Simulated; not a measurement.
# 2H-TaSeTe monolayer in a perpendicular field

What dipole does a perpendicular field induce in the 2H-TaSeTe monolayer? A positive field points along +c.

Main program and level: unnamed code; plane-wave DFT, PBE-D3(BJ), built-in PAW (set soft_1); PAW set soft_1, in the first sound run; inputs show where later runs differ.

Report form: the programs' logs are mostly left out.

## 1. The structure

The cell holds 3 atoms: 1 Te, 1 Ta and 1 Se. Its edges and angles: a = 3.722 Å, b = 3.722 Å, c = 38.407 Å, α = 90.0°, β = 90.0°, γ = 120.0°. Vacuum lies along c.

Structure file:

```cif
data_structure
_symmetry_space_group_name_H-M 'P 1'
_symmetry_Int_Tables_number 1
_cell_length_a 3.7223
_cell_length_b 3.7223
_cell_length_c 38.4074
_cell_angle_alpha 90.000
_cell_angle_beta 90.000
_cell_angle_gamma 120.000
_cell_volume 460.85
loop_
_atom_site_label
_atom_site_type_symbol
_atom_site_fract_x
_atom_site_fract_y
_atom_site_fract_z
_atom_site_occupancy
Te1 Te 0.33333 0.66667 0.45174 1
Ta2 Ta 0.00000 0.00000 0.50359 1
Se3 Se 0.33333 0.66667 0.54826 1
```

## 2. Relaxation

The starting cell is a guess, so the in-plane lattice and the atoms are relaxed first, with the slab cut off from its images along the normal.

The input, input.yaml:

```yaml
crystal:
  lattice:
    - [3.72226, 0.0, 0.0]
    - [-1.86113, 3.2235717195, 0.0]
    - [0.0, 0.0, 38.4074418531]
  atoms:
    - { symbol: Te, position: [0.3333333333, 0.6666666667, 0.4517353711] }
    - { symbol: Ta, position: [0.0, 0.0, 0.5035900551] }
    - { symbol: Se, position: [0.3333333333, 0.6666666667, 0.5482646289] }
  periodic: [true, true, false]
kpoints:
  mp_grid: { grid: [12, 12, 1] }
hamiltonian:
  xc: pbe
  dispersion: d3bj
  pseudopotentials: { kind: paw, paw: { folder: soft_1 } }
scf:
  occupations: { method: fermi_dirac, width: 0.05 }
  convergence: { dr2_threshold: 1.0e-09 }
relax:
  f_tol: 0.004
  max_steps: 90
  cell: {}
output:
  write_potential: true
  write_density: true
  volumetric_format: npy
```

The run is started by

```
> dft run input.yaml --threads 4 --pin off --max-ram 6144MiB --backend cpu --events-out ev --progress --plain --runs-dir out
```

The job ended after 49 s (4 threads of Arm Neoverse V1, shared host; peak memory 0.84 GiB).

The steps of the relaxation:

```
step  energy less that of the first step (eV)  largest force component (eV/Å)  volume (Å³)
   1                                   0.0000                          1.8877       460.85
   2                                  -0.3391                          0.5911       451.22
   3                                  -0.4661                          0.1502       424.31
   4                                  -0.4704                          0.0233       417.82
   5                                  -0.4704                          0.0045       418.63
   6                                  -0.4704                          0.0016       418.62
  7*                                  -0.4694                          0.0020       418.62
```

Relaxation steps marked * repeat the geometry before them on a plane-wave basis chosen anew for their cell, so energy and pressure can jump there.

The run keeps the 6 symmetry operations that it works with, so distortions that break them were not tested.

```
cell as run  before  after  change
      a (Å)   3.722  3.548  -4.7 %
      b (Å)   3.722  3.548  -4.7 %
```

The atoms that moved most (Å, along periodic axes as changes of fractional coordinates times the final cell, across vacuum about the mean position):

```
atom     dx     dy      dz  length
 Se3  0.000  0.000  -0.107   0.107
 Te1  0.000  0.000   0.093   0.093
 Ta2  0.000  0.000   0.014   0.014
```

Final coordinates:

```
Te Ta Se
1.0
     3.54762    0.00000    0.00000
    -1.77381    3.07233    0.00000
     0.00000    0.00000   38.40744
Te Ta Se
1 1 1
Direct
  0.33333 0.66667 0.45416
  0.00000 0.00000 0.50395
  0.33333 0.66667 0.54548
```

Numbers from this step:

- energy at zero smearing: -22385.0565 eV

The lattice constant a goes from 3.722 to 3.548 Å.

## 3. Single point, field 0

A sawtooth potential applies the field, turning back in the middle of the vacuum. With the dipole correction the typed value is the field outside the slab. The induced dipole is small, so the SCF threshold is tight.

The cell differs from the one that the last finished run ended in (c 38.407 → 21.508 Å).

The input, input.yaml:

```yaml
crystal:
  lattice:
    - [3.5476242598, 0.0, 0.0]
    - [-1.7738121299, 3.072332732, 0.0]
    - [0.0, 0.0, 21.5075431277]
  atoms:
    - { symbol: Te, position: [0.3333333333, 0.6666666667, 0.4184578381] }
    - { symbol: Ta, position: [0.0, 0.0, 0.5073792636] }
    - { symbol: Se, position: [0.3333333333, 0.6666666667, 0.5815421619] }
kpoints:
  mp_grid: { grid: [12, 12, 1] }
  band_path:
    path: [[0, 0, 0], [0.5, 0, 0], [0.33333333, 0.33333333, 0], [0, 0, 0]]
    npoints: 16
hamiltonian:
  xc: pbe
  dispersion: d3bj
  pseudopotentials: { kind: paw, paw: { folder: soft_1 } }
scf:
  occupations: { method: fermi_dirac, width: 0.05 }
  convergence: { dr2_threshold: 1.0e-10 }
efield:
  axis: 3
  dipole_correction: true
  ramp_position: 0.97
  ramp_width: 0.06
  amplitude: 0
output:
  dos: { projected: true, e_range: [-6, 5] }
  bader: true
  write_potential: true
  write_density: true
  volumetric_format: npy
  elf: true
```

The job ended after 14 s (4 threads; peak memory 0.58 GiB; 54 s of CPU time).

Numbers from this step:

* energy at zero smearing: -22385.0580 eV
* work function, upper face: 5.106 eV
* work function, lower face: 4.857 eV
* dipole along the normal: -0.01498 e·Å
* step between the vacuum levels: 0.2487 eV

Running mean over a fixed 2.5 Å (it still follows the layers) of the planar mean; the ramp of the sawtooth is left out. Table of electron's electrostatic potential energy less the Fermi level by z:

```
z (Å)  electron's electrostatic potential energy less the Fermi level (eV)
 2.99                                                                 4.86
 3.44                                                                 4.86
 3.88                                                                 4.86
 4.18                                                                 4.86
 4.63                                                                 4.86
 5.08                                                                 4.85
 5.53                                                                 4.84
 5.97                                                                 4.79
 6.27                                                                 4.71
 6.72                                                                 4.32
 7.17                                                                 3.01
 7.62                                                                 1.02
 8.07                                                               -0.939
 8.51                                                                -2.92
 8.81                                                                -3.90
 9.26                                                                -5.60
 9.71                                                                -7.29
10.16                                                                -8.13
10.60                                                                -8.17
10.90                                                                -7.88
11.35                                                                -7.52
11.80                                                                -6.64
12.25                                                                -4.38
12.70                                                                -1.72
12.99                                                               -0.331
13.44                                                                 1.41
13.89                                                                 2.78
14.34                                                                 4.03
14.79                                                                 4.82
15.23                                                                 5.03
15.53                                                                 5.08
15.98                                                                 5.10
16.43                                                                 5.10
16.88                                                                 5.11
17.33                                                                 5.11
17.62                                                                 5.11
18.07                                                                 5.11
18.52                                                                 5.11
```

The density of states has structure finer than the step of the table below, so its rows give means over 0.25 eV, whole bins alone (the curve runs from -6 to 1.99 eV). Peaks (eV: height): -4.370: 4.50, -3.960: 4.78, -3.520: 7.68, -2.860: 4.18, -2.060: 5.46, -1.560: 10.5, -0.020: 4.89.

Table of density of states by energy, zero at the Fermi level; means over each step:

```
energy (eV)  density of states (states/eV a cell)
      -5.75                                     0
      -5.50                                 0.691
      -5.25                                  1.46
      -5.00                                  2.03
      -4.75                                  2.12
      -4.50                                  2.73
      -4.25                                  1.97
      -4.00                                  2.77
      -3.75                                  1.59
      -3.50                                  4.25
      -3.25                                  1.19
      -3.00                                  1.78
      -2.75                                  3.16
      -2.50                                  3.34
      -2.25                                  2.34
      -2.00                                  2.23
      -1.75                                  1.38
      -1.50                                  5.24
      -1.25                                  2.66
      -1.00                                  2.00
      -0.75                                  2.25
      -0.50                                  1.21
      -0.25                                  1.65
       0.00                                  3.41
       0.25                                  1.71
       0.50                                 0.655
       0.75                                     0
```

Projected DOS per atom over height of the atomic layer and energy from the Fermi level. Layers: Te Ta Se from below.

Values in states/eV, 22 rows by 3 columns, each cell a mean:
```
0.00 0.05 0.00
0.00 0.00 0.00
0.00 0.00 0.00
0.00 0.02 0.01
0.10 0.93 0.21
0.37 2.15 0.45
0.18 0.89 0.22
0.91 0.85 0.19
1.08 0.60 0.38
2.13 0.77 1.37
0.65 0.38 0.48
0.61 0.95 1.02
0.72 1.09 1.37
0.70 0.57 1.09
0.45 0.39 0.56
0.97 0.96 1.52
0.76 0.61 0.92
0.86 0.72 0.95
0.58 0.72 0.85
0.54 0.56 0.65
0.29 0.26 0.29
0.00 0.00 0.00
```
Columns: height of the atomic layer (Å) from 9 to 12.5 (not evenly spaced); rows upwards: energy from the Fermi level (eV) from -5.96 to 1.96.

Electronic bands along the path, in eV, zero at the Fermi level:

```
  point  band 19  band 20  band 21  band 22  band 23  band 24  band 25  band 26
      Γ    -2.07    -1.89    -0.41    -0.41     0.55     3.06     3.06     3.49
halfway    -2.76    -2.09    -1.38    -0.79    -0.16     2.23     2.71     3.13
      M    -3.53    -2.51    -1.57    -0.59    -0.46     2.78     2.90     3.43
halfway    -3.45    -2.84    -2.25    -1.57     0.15     2.45     3.18     3.59
      K    -3.82    -3.24    -2.92    -1.65     0.50     1.87     3.09     3.75
halfway    -2.92    -2.59    -1.56    -1.05    -0.01     2.00     2.72     3.01
      Γ    -2.07    -1.89    -0.41    -0.41     0.55     3.06     3.06     3.49
```

ELF in the ca plane at fractional y = 0.667, with atoms of Te and Se within 0.2 Å of it. It is the smooth field of the valence electrons, not physical close to the nuclei.

Values, 5 rows by 16 columns, each cell a mean:
```
0.00 0.00 0.00 0.00 0.00 0.05 0.20 0.34 0.19 0.17 0.26 0.13 0.02 0.00 0.00 0.00
0.00 0.00 0.00 0.00 0.03 0.27 0.51 0.51 0.32 0.24 0.57 0.49 0.15 0.01 0.00 0.00
0.00 0.00 0.00 0.01 0.19 0.72 0.54 0.23 0.42 0.45 0.57 0.80 0.55 0.07 0.00 0.00
0.00 0.00 0.00 0.01 0.24 0.77 0.46 0.13 0.38 0.45 0.38 0.78 0.62 0.09 0.00 0.00
0.00 0.00 0.00 0.00 0.08 0.49 0.63 0.48 0.41 0.35 0.71 0.71 0.32 0.03 0.00 0.00
```
Columns run along c (16.0 Å, from fractional 0.09 to 0.83 of the cell), rows up along a (3.5 Å). Atoms in or near the plane, at fractional coordinates: Te at (0.42, 0.33), Se at (0.58, 0.33).

Electrostatic potential energy in the ca plane at fractional y = 0.667, with atoms of Te and Se within 0.2 Å of it. With pseudopotentials it is smooth inside the atoms' cores, unlike the true potential.

Values in eV, 5 rows by 16 columns, each cell a mean:
```
  5   5   5   5   5   5   3   1  -5  -8   1   4   5   5   5   5
  5   5   5   5   5   4  -1  -6  -3  -5  -3   2   5   5   5   5
  5   5   5   5   5   4 -14 -16  -5  -3 -11  -8   4   5   5   5
  5   5   5   5   5   3 -14  -8  -7  -4  -5  -9   4   5   5   5
  5   5   5   5   5   4  -7 -14  -3  -3  -9  -2   5   5   5   5
```
Columns run along c (16.0 Å, from fractional 0.09 to 0.83 of the cell; values clipped at the 3rd and 97th percentile), rows up along a (3.5 Å). Atoms in or near the plane, at fractional coordinates: Te at (0.42, 0.33), Se at (0.58, 0.33).

Valence density in the ca plane at fractional y = 0.667, with atoms of Te and Se within 0.2 Å of it. It is the smooth field of the valence electrons, not physical close to the nuclei.

Ten steps, logarithmic in the rise over the least value, from '0' (0 e/Å³) to '9' (37 e/Å³), each cell a mean:
```
00000000000000000011111000000000000000000000
00000000000000000011111000000000000000000000
00000000000000111111111111000000000000000000
00000000000011222111111222100000000000000000
00000000000013564211012355310000000000000000
00000000000125786310012699520000000000000000
00000000000024675211012588420000000000000000
00000000000012343111011233210000000000000000
00000000000001111111111111100000000000000000
```
Columns run along c (16.0 Å, from fractional 0.17 to 0.92 of the cell), rows up along a (3.5 Å). Atoms in or near the plane, at fractional coordinates: Te at (0.42, 0.33), Se at (0.58, 0.33).

The work function of the upper face is 5.11 eV.

## 4. Atoms held, field 0.1 V/Å

Edit input.yaml of step 3 so:

```diff
@@ -24,8 +24,6 @@
   dipole_correction: true
-  ramp_position: 0.97
-  ramp_width: 0.06
-  amplitude: 0
+  ramp_position: 0.9489
+  ramp_width: 0.0939
+  amplitude: 0.1
 output:
-  dos: { projected: true, e_range: [-6, 5] }
-  bader: true
   write_potential: true
@@ -33,2 +31 @@
   volumetric_format: npy
-  elf: true
```

Wall time 7.4 s (4 threads); peak memory 0.54 GiB; 28 s of CPU time.

The dipole is 0.0207 e·Å, 0.0357 e·Å from its value without field.

## 5. Single point, field -0.1 V/Å

Edit input.yaml of step 4 so:

```diff
@@ -26,3 +26,3 @@
   ramp_width: 0.0939
-  amplitude: 0.1
+  amplitude: -0.1
 output:
```

The job ended after 7.4 s (4 threads; peak memory 0.53 GiB; 28 s of CPU time).

The dipole is -0.0507 e·Å, -0.0357 e·Å from its value without field.

## 6. Single point, field 0.2 V/Å

Edit input.yaml of step 5 so:

```diff
@@ -26,3 +26,3 @@
   ramp_width: 0.0939
-  amplitude: -0.1
+  amplitude: 0.2
 output:
```

Run time: 7.6 s. Hardware: 4 threads; peak memory 0.54 GiB; 29 s of CPU time.

The dipole is 0.0565 e·Å, 0.0714 e·Å from its value without field.

## 7. Single point, field -0.2 V/Å

Edit input.yaml of step 6 so:

```diff
@@ -26,3 +26,3 @@
   ramp_width: 0.0939
-  amplitude: 0.2
+  amplitude: -0.2
 output:
```

The job ended after 7.5 s (4 threads; peak memory 0.53 GiB).

The dipole is -0.0864 e·Å, -0.0714 e·Å from its value without field.

## 8. Atoms held, field 0.35 V/Å

Edit input.yaml of step 7 so:

```diff
@@ -24,6 +24,8 @@
   dipole_correction: true
-  ramp_position: 0.9489
-  ramp_width: 0.0939
-  amplitude: -0.2
+  ramp_position: 0.9216
+  ramp_width: 0.1484
+  amplitude: 0.35
 output:
+  dos: { projected: true, e_range: [-6, 5] }
+  bader: true
   write_potential: true
@@ -31 +33,2 @@
   volumetric_format: npy
+  elf: true
```

The job ended after 14 s (4 threads; peak memory 0.56 GiB; 56 s of CPU time).

The dipole is 0.110 e·Å, 0.125 e·Å from its value without field.

## 9. Response, atoms held

This step: plane-wave DFT, PBE-D3(BJ), built-in PAW (set soft_1); response to a field along the normal, atoms held; PAW set soft_1.

The dipoles give the slope, and the difference of two potentials shows where the field is screened.

Numbers from this step:

- equivalent conductor thickness p/(ε₀AE): 5.927 Å
- distance between the outer atoms: 3.508 Å

Table of dipole of the cell by applied field:

```
applied field (V/Å)  dipole of the cell (e·Å)
             -0.200                   -0.0864
             -0.100                   -0.0507
              0.000                   -0.0150
              0.100                    0.0207
              0.200                    0.0565
              0.350                     0.110
```

Local field over the applied field, running mean. From the potentials at -0.1 and 0.1 V/Å; running mean over 2.5 Å. The local field over applied field by z:

z (Å), local field over applied field and a bar:
```
      4.5      0.997 ##############################
      5.0      0.991 ##############################
      5.5      0.976 #############################
      6.0      0.938 ############################
      6.5      0.856 ##########################
      7.0      0.718 #####################
      7.5      0.549 ################
      8.0      0.375 ###########
      8.5      0.211 ######
      9.0      0.093 ##
      9.5      0.049 #
     10.0      0.038 
     10.5      0.029 
     11.0      0.032 
     11.5      0.049 #
     12.0      0.068 #
     12.5      0.140 ###
     13.0      0.283 ########
     13.5      0.459 #############
     14.0      0.636 ###################
     14.5      0.799 ########################
     15.0      0.911 ###########################
     15.5      0.966 #############################
     16.0      0.988 ##############################
     16.5      0.996 ##############################
     17.0      0.999 ##############################
```

Electrons, planar mean, per unit field. Table of induced electron density by z:

```
z (Å)  induced electron density (e/Å³ per V/Å)
 4.03                                   4.4e-6
 4.33                                   8.6e-6
 4.78                                   2.4e-5
 5.08                                   4.5e-5
 5.53                                   1.2e-4
 5.82                                   2.2e-4
 6.27                                   5.1e-4
 6.57                                   8.7e-4
 6.87                                  0.00145
 7.32                                  0.00269
 7.62                                  0.00341
 8.07                                  0.00277
 8.36                                  0.00119
 8.81                                   8.5e-4
 9.11                                   7.6e-4
 9.41                                   5.7e-4
 9.86                                  -2.1e-4
10.16                                 -0.00119
10.60                                  -5.0e-4
10.90                                   7.1e-4
11.35                                   8.9e-4
11.65                                   2.6e-4
12.10                                  -8.8e-4
12.40                                  -6.3e-4
12.70                                  -7.6e-4
13.14                                 -0.00258
13.44                                 -0.00370
13.89                                 -0.00296
14.19                                 -0.00197
14.64                                  -8.9e-4
14.94                                  -5.0e-4
15.23                                  -2.7e-4
15.68                                  -1.0e-4
15.98                                  -5.2e-5
16.43                                  -1.8e-5
16.73                                  -8.9e-6
17.18                                  -3.0e-6
17.47                                  -1.4e-6
```

By hand: between -0.1 and 0.1 V/Å the dipole changes by 0.07140 e·Å, a slope of 0.3570 e·Å²/V. A perfect conductor of thickness t has p = ε₀AEt, so t = 180.95 × 0.3570 / 10.899 = 5.93 Å (e/ε₀ = 180.95 V·Å, A in Å²).

The induced dipole is that of a conductor 5.93 Å thick.

(Continued in part 2 of 2.)

[Logs are printed without paths, hosts, clocks, repeated set-up lines and the standing remarks that a program may print on its own settings, such as how far it seeks lower states.]

[Hosts, paths, dates, database ids (printed as entryN), source tags and the programs' standing remarks are cut or masked in the printed files.]

[Maps of the electrostatic potential energy from the program leave out the sawtooth potential of an applied field or a dipole correction, so their vacuum need not be flat; planar profiles and work functions include it.]

[The density of states shown here was stored with 400 of the rows of the run's finer table, so its peaks can read low, often by over a quarter, or be missed, and its means over a window can be off by a tenth or more.]
